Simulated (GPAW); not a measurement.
# A Ta chain with an O atom bridging one bond: converging a transmission

Aim: the cheapest settings that leave the conductance of a Ta chain with an O atom bridging one bond unchanged.

Calculated with GPAW 26.7.0; GPAW LCAO, PAW setups; Landauer transmission from Green's functions with principal layers (ASE), zero bias.

## Step 1: The starting structure

The cell holds 15 atoms: 14 Ta and 1 O. Its edges and angles: a = 9.000 Å, b = 9.000 Å, c = 33.800 Å, α = 90.0°, β = 90.0°, γ = 90.0°. Regions: left lead, 7 atoms (7 Ta); channel, 1 atom (1 O); right lead, 7 atoms (7 Ta). Vacuum lies along a and b. The structure is stacked along c, and the current runs across the ab planes.

## Step 2: Base settings

All settings start at ordinary values; they are then varied in turn, with meshes following the cell where its length changes.

Contents of run.py:

```python
import json
import numpy as np
from ase import Atoms
from ase.transport.calculators import TransportCalculator
from gpaw import GPAW, FermiDirac
from gpaw.lcao.tools import get_lcao_hamiltonian
from scipy.linalg import eigh

# The junction with lead layers at both ends, along the third cell vector
device = Atoms(
    ['Ta', 'Ta', 'Ta', 'Ta', 'Ta', 'Ta', 'Ta', 'O', 'Ta', 'Ta', 'Ta', 'Ta', 'Ta', 'Ta', 'Ta'],
    positions=[
        [4.50000, 4.50000, 1.20000],
        [4.50000, 4.50000, 3.60000],
        [4.50000, 4.50000, 6.00000],
        [4.50000, 4.50000, 8.40000],
        [4.50000, 4.50000, 10.80000],
        [4.50000, 4.50000, 13.20000],
        [4.50000, 4.50000, 15.60000],
        [5.49224, 4.50000, 16.90000],
        [4.50000, 4.50000, 18.20000],
        [4.50000, 4.50000, 20.60000],
        [4.50000, 4.50000, 23.00000],
        [4.50000, 4.50000, 25.40000],
        [4.50000, 4.50000, 27.80000],
        [4.50000, 4.50000, 30.20000],
        [4.50000, 4.50000, 32.60000]],
    cell=[[9.0, 0.0, 0.0], [0.0, 9.0, 0.0], [0.0, 0.0, 33.8]],
    pbc=True)

# One principal layer of the lead: the first 5 atoms of the device
lead = Atoms(
    ['Ta', 'Ta', 'Ta', 'Ta', 'Ta'],
    positions=[
        [4.50000, 4.50000, 1.20000],
        [4.50000, 4.50000, 3.60000],
        [4.50000, 4.50000, 6.00000],
        [4.50000, 4.50000, 8.40000],
        [4.50000, 4.50000, 10.80000]],
    cell=[[9.0, 0.0, 0.0], [0.0, 9.0, 0.0], [0.0, 0.0, 12.0]],
    pbc=True)

settings = dict(mode='lcao', basis='dzp', xc='PBE', h=0.18,
                occupations=FermiDirac(0.1), maxiter=250,
                mixer=dict(beta=0.1, nmaxold=8, weight=100.0),
                convergence=dict(density=0.0001))
energies = np.arange(-3, 3 + 1e-9, 0.075)
eta = 0.0001
n1, n2 = 1, 1
# k and -k transmit alike, so half of the mesh across the current serves
mesh = [(i, j) for i in range(n1) for j in range(n2) if (i, j) <= (-i % n1, -j % n2)]
weights = np.array([1 if (i, j) == (-i % n1, -j % n2) else 2 for i, j in mesh]) / (n1 * n2)

# [... helper functions left out ...]
fermi_lead = ground_state(lead, (1, 1, 10), 'lead.txt')
fermi_device = ground_state(device, (1, 1, 3), 'device.txt')
# [... loop over the mesh left out, but for ...]
        # Shift the lead onto the potential of the device's first layer
        shift = ((H[:, 0, 0] - H0[:, 0, 0]) / S0[0, 0]).real.mean()
# [...]
kT = 8.617333e-5 * 300
bias = [0.1, 0.2, 0.5, 1.0, 1.5, 2.0]
# [... integrals and printing left out ...]
```

Command:

```
> OMP_NUM_THREADS=1 OPENBLAS_NUM_THREADS=2 python run.py
```

The program printed:

```text
basis functions: device 419, principal layer 145
Fermi level: lead -2.2740 eV, device -2.2513 eV; lead shifted by 0.0107 eV
largest coupling past the next layer 9.06e-08 eV, largest misfit of the first layer 0.047 eV
  E-E_F (eV)   T (one spin)  [channel counts left out]
    -3.000    7.2767e-01
    -2.925    8.1724e-01
    -2.850    8.9111e-01
    -2.775    9.4570e-01
    -2.700    9.8036e-01
    -2.625    9.9671e-01
    -2.550    9.9727e-01
    -2.475    9.8325e-01
    -2.400    9.4505e-01
    -2.325    9.6126e-01
    -2.250    9.7029e-01
    -2.175    9.7607e-01
    -2.100    9.8318e-01
    -2.025    9.9204e-01
    -1.950    1.0025e+00
    -1.875    1.0183e+00
[...]
2.475    6.5637e-01
     2.550    8.4247e-01
     2.625    9.6870e-01
     2.700    9.9742e-01
     2.775    9.5410e-01
     2.850    8.7655e-01
     2.925    7.8900e-01
     3.000    7.0250e-01
conductance at 300 K: 4.4139 G0 a cell; thermopower -2.943 uV/K
current from the zero-bias T(E) at 0.1 V: 34.14 uA
current from the zero-bias T(E) at 0.2 V: 67.927 uA
current from the zero-bias T(E) at 0.5 V: 162.91 uA
current from the zero-bias T(E) at 1.0 V: 305.62 uA
current from the zero-bias T(E) at 1.5 V: 438.8 uA
current from the zero-bias T(E) at 2.0 V: 562.55 uA
```

Wall time 3.9 min (2 threads of Intel Xeon 6975P-C (Granite Rapids), shared host); peak memory 2 GiB.

This step gave:

```yaml
conductance: 4.414 G₀
largest_coupling_past_the_next_principal_layer: 9.06e-8 eV
largest_misfit_of_the_first_principal_layer: 0.04716 eV
shift_that_aligns_the_lead: 0.01069 eV
basis_functions_of_the_junction: 419
basis_functions_of_a_principal_layer: 145
transmission_at_the_fermi_level_one_spin: 4.442
```

One spin. Transmission, zone mean against energy, zero at the Fermi level:

| energy (eV) | transmission, zone mean |
| --- | --- |
| -3.00 | 0.728 |
| -2.77 | 0.946 |
| -2.55 | 0.997 |
| -2.40 | 0.945 |
| -2.17 | 0.976 |
| -1.95 | 1.00 |
| -1.73 | 1.79 |
| -1.57 | 1.35 |
| -1.35 | 1.54 |
| -1.12 | 1.75 |
| -0.90 | 1.97 |
| -0.75 | 2.12 |
| -0.53 | 2.39 |
| -0.30 | 2.86 |
| -0.07 | 4.28 |
| 0.00 | 4.44 |
| 0.07 | 4.51 |
| 0.30 | 4.68 |
| 0.38 | 4.69 |
| 0.53 | 4.65 |
| 0.75 | 4.55 |
| 0.90 | 4.39 |
| 1.12 | 3.82 |
| 1.35 | 2.15 |
| 1.57 | 1.96 |
| 1.73 | 1.69 |
| 1.95 | 1.11 |
| 2.17 | 0.141 |
| 2.40 | 0.516 |
| 2.55 | 0.842 |
| 2.70 | 0.997 |
| 2.77 | 0.954 |
| 3.00 | 0.702 |

Not self-consistent under bias; the bias window is split evenly. Table of current through one cell, from the zero-bias transmission by bias:

| bias (V) | current through one cell, from the zero-bias transmission (mA) |
| --- | --- |
| 0.100 | 0.0341 |
| 0.200 | 0.0679 |
| 0.500 | 0.163 |
| 1.000 | 0.306 |
| 1.500 | 0.439 |
| 2.000 | 0.563 |

Couplings past the next layer reach 9.1e-8 eV, small enough to drop; the matrix elements of the cell's first layer differ from the bulk lead's by up to 0.047 eV. That layer keeps its own values in the calculation, and only beyond it is the lead taken as perfect. The Fermi levels of lead and junction count from different zeros of potential, one for each periodic cell; with both set to zero, the small remaining shift is what aligns them. Without spin-orbit coupling, which is large for these atoms, channel counts and T are those of the scalar-relativistic bands. By hand: G = 4.414 × 77.48 μS = 342 μS, a resistance of 2.92 kΩ; at 0.1 V a linear junction would pass 34.2 μA, and the integral over the bias window gives 34.1 μA.

## Step 3: Periods in a principal layer

A principal layer must be long enough that orbitals couple only to the neighbouring layers.

run.py: that of step 2 with these lines changed.

```diff
@@ -30,5 +30,5 @@
 
-# One principal layer of the lead: the first 5 atoms of the device
+# One principal layer of the lead: the first 3 atoms of the device
 lead = Atoms(
-    ['Ta', 'Ta', 'Ta', 'Ta', 'Ta'],
+    ['Ta', 'Ta', 'Ta'],
     positions=[
@@ -36,6 +36,4 @@
         [4.50000, 4.50000, 3.60000],
-        [4.50000, 4.50000, 6.00000],
-        [4.50000, 4.50000, 8.40000],
-        [4.50000, 4.50000, 10.80000]],
-    cell=[[9.0, 0.0, 0.0], [0.0, 9.0, 0.0], [0.0, 0.0, 12.0]],
+        [4.50000, 4.50000, 6.00000]],
+    cell=[[9.0, 0.0, 0.0], [0.0, 9.0, 0.0], [0.0, 0.0, 7.2]],
     pbc=True)
@@ -54,3 +52,3 @@
 # [... helper functions left out ...]
-fermi_lead = ground_state(lead, (1, 1, 10), 'lead.txt')
+fermi_lead = ground_state(lead, (1, 1, 16), 'lead.txt')
 fermi_device = ground_state(device, (1, 1, 3), 'device.txt')
```

The program printed:

```text
basis functions: device 419, principal layer 87
Fermi level: lead -2.2721 eV, device -2.2513 eV; lead shifted by 0.0061 eV
largest coupling past the next layer 4.27e-02 eV, largest misfit of the first layer 0.044 eV
  E-E_F (eV)   T (one spin)  [channel counts left out]
    -3.000    1.0202e+00
    -2.925    1.1083e+00
    -2.850    1.1806e+00
    -2.775    1.2332e+00
    -2.700    1.2654e+00
    -2.625    1.2782e+00
    -2.550    1.2732e+00
    -2.475    1.2427e+00
    -2.400    1.2378e+00
    -2.325    1.2343e+00
    -2.250    1.2387e+00
    -2.175    1.2420e+00
    -2.100    1.2477e+00
    -2.025    1.2568e+00
    -1.950    1.2704e+00
    -1.875    1.2936e+00
[...]
2.475    7.4264e-01
     2.550    9.2813e-01
     2.625    1.0547e+00
     2.700    1.0830e+00
     2.775    1.0377e+00
     2.850    9.5732e-01
     2.925    8.6652e-01
     3.000    7.7677e-01
conductance at 300 K: 4.5974 G0 a cell; thermopower -2.788 uV/K
current from the zero-bias T(E) at 0.1 V: 35.565 uA
current from the zero-bias T(E) at 0.2 V: 70.791 uA
current from the zero-bias T(E) at 0.5 V: 170.11 uA
current from the zero-bias T(E) at 1.0 V: 316.14 uA
current from the zero-bias T(E) at 1.5 V: 440.7 uA
current from the zero-bias T(E) at 2.0 V: 571.21 uA
```

The job ended after 3.7 min (2 threads; peak memory 2 GiB).

This step gave:

```
conductance                                    : 4.597 G₀
largest coupling past the next principal layer : 0.04271 eV
largest misfit of the first principal layer    : 0.04437 eV
shift that aligns the lead                     : 0.006071 eV
basis functions of a principal layer           : 87
transmission at the Fermi level (one spin)     : 4.623
```

One spin. Transmission, zone mean against energy, zero at the Fermi level:

| energy (eV) | transmission, zone mean |
| --- | --- |
| -3.00 | 1.02 |
| -2.77 | 1.23 |
| -2.55 | 1.27 |
| -2.40 | 1.24 |
| -2.17 | 1.24 |
| -1.95 | 1.27 |
| -1.73 | 1.58 |
| -1.57 | 1.70 |
| -1.35 | 1.89 |
| -1.12 | 2.03 |
| -0.90 | 2.20 |
| -0.82 | 2.24 |
| -0.75 | 2.21 |
| -0.53 | 1.55 |
| -0.30 | 3.04 |
| -0.07 | 4.46 |
| 0.00 | 4.62 |
| 0.07 | 4.70 |
| 0.30 | 4.86 |
| 0.38 | 4.87 |
| 0.53 | 4.83 |
| 0.75 | 4.72 |
| 0.90 | 4.55 |
| 1.12 | 3.98 |
| 1.35 | 2.25 |
| 1.57 | 2.11 |
| 1.73 | 1.83 |
| 1.95 | 1.25 |
| 2.17 | 0.296 |
| 2.40 | 0.602 |
| 2.55 | 0.928 |
| 2.70 | 1.08 |
| 2.77 | 1.04 |
| 3.00 | 0.777 |

Not self-consistent under bias; the bias window is split evenly. The current through one cell, from the zero-bias transmission by bias:

| bias (V) | current through one cell, from the zero-bias transmission (mA) |
| --- | --- |
| 0.100 | 0.0356 |
| 0.200 | 0.0708 |
| 0.500 | 0.170 |
| 1.000 | 0.316 |
| 1.500 | 0.441 |
| 2.000 | 0.571 |

The conductance, 4.60 G₀, lies 4.2 % above that of the base run. Couplings past the next layer reach 0.043 eV, too large to drop without error; the matrix elements of the cell's first layer differ from the bulk lead's by up to 0.044 eV. That layer keeps its own values in the calculation, and only beyond it is the lead taken as perfect.

## Step 4: Periods in a principal layer

run.py: that of step 3 with these lines changed.

```diff
@@ -30,5 +30,5 @@
 
-# One principal layer of the lead: the first 3 atoms of the device
+# One principal layer of the lead: the first 4 atoms of the device
 lead = Atoms(
-    ['Ta', 'Ta', 'Ta'],
+    ['Ta', 'Ta', 'Ta', 'Ta'],
     positions=[
@@ -36,4 +36,5 @@
         [4.50000, 4.50000, 3.60000],
-        [4.50000, 4.50000, 6.00000]],
-    cell=[[9.0, 0.0, 0.0], [0.0, 9.0, 0.0], [0.0, 0.0, 7.2]],
+        [4.50000, 4.50000, 6.00000],
+        [4.50000, 4.50000, 8.40000]],
+    cell=[[9.0, 0.0, 0.0], [0.0, 9.0, 0.0], [0.0, 0.0, 9.6]],
     pbc=True)
@@ -52,3 +53,3 @@
 # [... helper functions left out ...]
-fermi_lead = ground_state(lead, (1, 1, 16), 'lead.txt')
+fermi_lead = ground_state(lead, (1, 1, 12), 'lead.txt')
 fermi_device = ground_state(device, (1, 1, 3), 'device.txt')
```

The program printed:

```text
basis functions: device 419, principal layer 116
Fermi level: lead -2.2718 eV, device -2.2513 eV; lead shifted by 0.0061 eV
largest coupling past the next layer 4.75e-05 eV, largest misfit of the first layer 0.049 eV
  E-E_F (eV)   T (one spin)  [channel counts left out]
    -3.000    7.2815e-01
    -2.925    8.1785e-01
    -2.850    8.9166e-01
    -2.775    9.4607e-01
    -2.700    9.8052e-01
    -2.625    9.9674e-01
    -2.550    9.9728e-01
    -2.475    9.8336e-01
    -2.400    9.4509e-01
    -2.325    9.6101e-01
    -2.250    9.7028e-01
    -2.175    9.7634e-01
    -2.100    9.8349e-01
    -2.025    9.9222e-01
    -1.950    1.0025e+00
    -1.875    1.0148e+00
[...]
2.475    6.5671e-01
     2.550    8.4251e-01
     2.625    9.6860e-01
     2.700    9.9747e-01
     2.775    9.5441e-01
     2.850    8.7706e-01
     2.925    7.8960e-01
     3.000    7.0310e-01
conductance at 300 K: 4.4113 G0 a cell; thermopower -2.958 uV/K
current from the zero-bias T(E) at 0.1 V: 34.126 uA
current from the zero-bias T(E) at 0.2 V: 67.926 uA
current from the zero-bias T(E) at 0.5 V: 162.99 uA
current from the zero-bias T(E) at 1.0 V: 305.69 uA
current from the zero-bias T(E) at 1.5 V: 438.85 uA
current from the zero-bias T(E) at 2.0 V: 562.55 uA
```

Wall time 3.5 min (2 threads); peak memory 2 GiB.

This step gave:

```
conductance                                    : 4.411 G₀
largest coupling past the next principal layer : 4.75e-5 eV
largest misfit of the first principal layer    : 0.04894 eV
shift that aligns the lead                     : 0.006145 eV
basis functions of a principal layer           : 116
transmission at the Fermi level (one spin)     : 4.436
```

One spin. Table of transmission, zone mean by energy, zero at the Fermi level:

| energy (eV) | transmission, zone mean |
| --- | --- |
| -3.0000 | 0.728 |
| -2.7750 | 0.946 |
| -2.4750 | 0.983 |
| -2.2500 | 0.970 |
| -2.0250 | 0.992 |
| -1.7250 | 2.07 |
| -1.5000 | 1.41 |
| -1.2750 | 1.61 |
| -0.9750 | 1.90 |
| -0.7500 | 2.12 |
| -0.5250 | 2.39 |
| -0.2250 | 3.01 |
| 0.0000 | 4.44 |
| 0.2250 | 4.64 |
| 0.3750 | 4.69 |
| 0.5250 | 4.66 |
| 0.7500 | 4.55 |
| 0.9750 | 4.25 |
| 1.2750 | 3.15 |
| 1.5000 | 2.05 |
| 1.7250 | 1.69 |
| 2.0250 | 0.734 |
| 2.2500 | 0.725 |
| 2.4750 | 0.657 |
| 2.7000 | 0.997 |
| 2.7750 | 0.954 |
| 3.0000 | 0.703 |

Not self-consistent under bias; the bias window is split evenly. Table of current through one cell, from the zero-bias transmission by bias:

| bias (V) | current through one cell, from the zero-bias transmission (mA) |
| --- | --- |
| 0.100 | 0.0341 |
| 0.200 | 0.0679 |
| 0.500 | 0.163 |
| 1.000 | 0.306 |
| 1.500 | 0.439 |
| 2.000 | 0.563 |

The conductance equals that of the base run to 0.2 %. Couplings past the next layer reach 4.7e-5 eV, small enough to drop; the matrix elements of the cell's first layer differ from the bulk lead's by up to 0.049 eV. That layer keeps its own values in the calculation, and only beyond it is the lead taken as perfect.

## Step 5: Periods in a principal layer

run.py: that of step 4 with these lines changed.

```diff
@@ -30,5 +30,5 @@
 
-# One principal layer of the lead: the first 4 atoms of the device
+# One principal layer of the lead: the first 6 atoms of the device
 lead = Atoms(
-    ['Ta', 'Ta', 'Ta', 'Ta'],
+    ['Ta', 'Ta', 'Ta', 'Ta', 'Ta', 'Ta'],
     positions=[
@@ -37,4 +37,6 @@
         [4.50000, 4.50000, 6.00000],
-        [4.50000, 4.50000, 8.40000]],
-    cell=[[9.0, 0.0, 0.0], [0.0, 9.0, 0.0], [0.0, 0.0, 9.6]],
+        [4.50000, 4.50000, 8.40000],
+        [4.50000, 4.50000, 10.80000],
+        [4.50000, 4.50000, 13.20000]],
+    cell=[[9.0, 0.0, 0.0], [0.0, 9.0, 0.0], [0.0, 0.0, 14.4]],
     pbc=True)
@@ -53,3 +55,3 @@
 # [... helper functions left out ...]
-fermi_lead = ground_state(lead, (1, 1, 12), 'lead.txt')
+fermi_lead = ground_state(lead, (1, 1, 8), 'lead.txt')
 fermi_device = ground_state(device, (1, 1, 3), 'device.txt')
```

The program printed:

```text
basis functions: device 419, principal layer 174
Fermi level: lead -2.2717 eV, device -2.2513 eV; lead shifted by 0.0061 eV
largest coupling past the next layer 3.97e-15 eV, largest misfit of the first layer 0.188 eV
  E-E_F (eV)   T (one spin)  [channel counts left out]
    -3.000    7.2805e-01
    -2.925    8.1778e-01
    -2.850    8.9162e-01
[...]
2.925    7.8962e-01
     3.000    7.0312e-01
conductance at 300 K: 4.4114 G0 a cell; thermopower -2.957 uV/K
current from the zero-bias T(E) at 0.1 V: 34.127 uA
current from the zero-bias T(E) at 0.2 V: 67.928 uA
current from the zero-bias T(E) at 0.5 V: 162.99 uA
current from the zero-bias T(E) at 1.0 V: 305.7 uA
current from the zero-bias T(E) at 1.5 V: 438.85 uA
current from the zero-bias T(E) at 2.0 V: 562.54 uA
```

Run time: 3.9 min. Hardware: 2 threads; peak memory 2.1 GiB.

The conductance equals that of the base run to 0.2 %. Couplings past the next layer reach 4.0e-15 eV, small enough to drop; the matrix elements of the cell's first layer differ from the bulk lead's by up to 0.19 eV. That layer keeps its own values in the calculation, and only beyond it is the lead taken as perfect.

## Step 6: Convergence in the periods in a principal layer

The runs and the base run on one axis.

This step: convergence of the conductance (GPAW 26.7.0).

Conductance against periods in a principal layer:

| periods in a principal layer | conductance (G₀) |
| --- | --- |
| 3.00 | 4.60 |
| 4.00 | 4.41 |
| 5.00 | 4.41 |
| 6.00 | 4.41 |

[end of part 1 of 4]

[Logs are printed without paths, hosts, clocks, repeated set-up lines and the standing remarks that a program may print on its own settings, such as how far it seeks lower states.]

[Hosts, paths, dates, database ids (printed as entryN), source tags and the programs' standing remarks are cut or masked in the printed files.]
